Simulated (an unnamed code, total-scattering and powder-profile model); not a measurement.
**A powder scan of EuSn2Pb2**

Simulated profile: kinematic lines, pseudo-Voigt shape with a Gaussian part from the instrument and a Lorentzian part 0.9λ/(D cos θ) + 4ε tan θ from the sample; no absorption or asymmetry.

Set-up: Cu Kα1+Kα2 X-rays, λ = 1.5406 Å (Kα1); 5° to 75° in steps of 0.01°; instrument width H² = U tan²θ + V tan θ + W with U = 0.0118, V = -0.00747, W = 0.00849 deg²; strongest peak 3000 counts, Poisson noise, background 1 % of it at low angle. The phase is pure EuSn2Pb2. A made-up structure: cell and coordinates come from a PBEsol relaxation of a made-up starting structure. Peaks picked from the smoothed scan:

```
2θ (°)  height  FWHM (°)
12.171    15.6     0.192
19.947     1.6     0.211
24.509    14.8     0.209
26.524    15.1     0.216
29.705   100.0     0.225
36.430    21.0     0.172
36.791    25.8     0.272
37.082     9.1     0.118
38.528    34.6     0.252
40.584     3.2     0.187
46.190     9.9     0.545
47.368     5.0     0.263
47.952     3.8     0.217
50.278     4.0     0.291
54.041     9.9     0.323
54.555     7.6     0.205
55.630     9.1     0.299
57.143     0.9     0.294
57.920     1.4     0.228
61.669     3.1     0.321
63.147     2.7     0.284
64.311    13.7     0.350
65.059     6.2     0.215
68.535     6.9     0.479
70.832     7.2     0.355
```

Picked widths are read at half the prominence, so those of peaks with close neighbours or at the end of the range are artefacts. Each line has a Kα2 partner, which isn't picked apart here.

**Task.** Index the well-separated peaks and refine the cell.

On tetragonal axes (1/d² = (h² + k²)/a² + l²/c²) the peaks free of neighbours at other d are 12.171° = 002, 24.509° = 004, 26.524° = 103, 29.705° = 112, 38.528° = 200, 40.584° = 202, 47.368° = 213, 47.952° = 107, 50.278° = 008, 55.630° = 220, 61.669° = 224, 64.311° = 312, 65.059° = 208, 70.832° = 1 1 10. Least squares on the picked positions gives a = 4.6696 Å, c = 14.5154 Å, r.m.s. 0.0163° in 2θ. The other picked peaks are weak, overlap or lie at the end of the range, and are left out of the fit. Where Kα1 and Kα2 aren't resolved the maximum lies above the Kα1 position, which biases the cell low.

The simulation used a = 4.6709 Å, c = 14.5224 Å in I4/mmm, with crystallites of 60 nm and microstrain 0.0002; 30 lines above 0.2 % of the strongest lie in the range and 25 maxima were picked. The fitted edges miss the true ones by up to 0.0070 Å.

All indices obey h+k+l=2n, so the lattice is body-centred (I). The space group sets no further condition on zones or rows. Absences alone leave I4, I-4, I4/m, I422, I4mm, I-4m2, I-42m and I4/mmm; intensities must choose among them.

Measured cost: 2.1 min on 4 threads of Intel Xeon Platinum 8488C (Sapphire Rapids), shared host (unnamed code, cell relaxation, PBEsol, spin-polarised, EuSn2Pb2, 5 atoms, k-mesh 8×8×8, cutoff 420 eV).

[Logs are printed without paths, hosts, clocks, repeated set-up lines and the standing remarks that a program may print on its own settings, such as how far it seeks lower states.]

[A formula made up here can match a known compound.]
